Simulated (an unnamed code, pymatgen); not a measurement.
# An unknown phase: cell and symmetry from its lines

The list is the powder pattern of one crystalline phase, taken with neutrons of λ = 2.41 Å. It contains Sn, V and Be. Its calculated density is 6.26 g/cm³.

The pattern is calculated, not measured: kinematic powder neutron diffraction, constant wavelength, bound coherent scattering lengths of natural elements, Lorentz factor 1/(sin² θ cos θ), nuclear scattering alone (pymatgen; isotropic B of 0.75 Å² (Sn), 0.75 Å² (V) and 1.3 Å² (Be)). In this Laue class inequivalent planes fall at the same angle; a line is named by one strong member, which may differ between radiations. Listed are lines of intensity 0.1 or more between 0° and 115°.

```tsv
2θ (°)	d (Å)	I
34.869	4.0218	22.3
35.019	4.0052	0.5
40.614	3.4722	19.5
58.686	2.4590	55.2
58.886	2.4514	2.6
70.112	2.0979	21.8
70.294	2.0932	55.6
70.385	2.0908	100.0
73.630	2.0109	18.3
73.987	2.0026	43.3
87.910	1.7361	6.9
97.966	1.5971	0.7
98.226	1.5939	15.3
98.486	1.5908	0.3
101.620	1.5547	4.4
101.970	1.5509	9.4
```

Find the lattice, the cell and the symmetry.

A cell with hexagonal axes accounts for every line: 1/d² = 4(h² + hk + k²)/(3a²) + l²/c². Least squares over the listed lines gives 4/(3a²) = 0.055470 and 1/c² = 0.006869 Å⁻².

| 2θ (°) | 1/d² obs | hkl | 1/d² calc |
| --- | --- | --- | --- |
| 34.869 | 0.06182 | 003 | 0.06182 |
| 35.019 | 0.06234 | 101 | 0.06234 |
| 40.614 | 0.08295 | 012 | 0.08295 |
| 58.686 | 0.16538 | 104 | 0.16538 |
| 58.886 | 0.16641 | 110 | 0.16641 |
| 70.112 | 0.22721 | 015 | 0.22720 |
| 70.294 | 0.22824 | 113 | 0.22823 |
| 70.385 | 0.22875 | 021 | 0.22875 |
| 73.630 | 0.24730 | 006 | 0.24730 |
| 73.987 | 0.24936 | 202 | 0.24936 |
| 87.910 | 0.33179 | 024 | 0.33179 |
| 97.966 | 0.39207 | 107 | 0.39207 |
| 98.226 | 0.39362 | 205 | 0.39361 |
| 98.486 | 0.39516 | 211 | 0.39516 |
| 101.620 | 0.41370 | 116 | 0.41371 |
| 101.970 | 0.41576 | 122 | 0.41577 |

Cell: a = 4.9028 Å, c = 12.0654 Å; volume 251.2 Å³.

All indices obey -h+k+l=3n, so the lattice is rhombohedrally centred (R). The space group sets no further condition on zones or rows. Absences alone leave R3, R-3, R32, R3m and R-3m; intensities must choose among them.

The cell's mass is ρV/1.6605 = 946 u, which 3 × Be3VSn2 (315.40 u each) matches.

The structure behind the pattern is Be3VSn2 in R-3m (no. 166):

| site | atom | x | y | z |
| --- | --- | --- | --- | --- |
| 6c | Sn | 2/3 | 1/3 | 0.7041 |
| 3a | V | 0 | 0 | 0 |
| 9d | Be | 1/6 | 1/3 | 5/6 |

A made-up structure: cell and coordinates come from a PBEsol relaxation of a made-up starting structure.

Measured cost of the runs behind these results (Be3VSn2), all on 4 threads of Intel Xeon at 2.60GHz (Ice Lake), shared host:

| program | run | level | atoms | k-mesh | cutoff | wall time |
| --- | --- | --- | --- | --- | --- | --- |
| pymatgen | neutron powder pattern | – | – | – | – | 1.2 s |
| unnamed code | cell relaxation | PBEsol, spin-polarised | 6 | 7×7×7 | 420 eV | 19 s |

[Logs are printed without paths, hosts, clocks, repeated set-up lines and the standing remarks that a program may print on its own settings, such as how far it seeks lower states.]

[A formula made up here can match a known compound.]
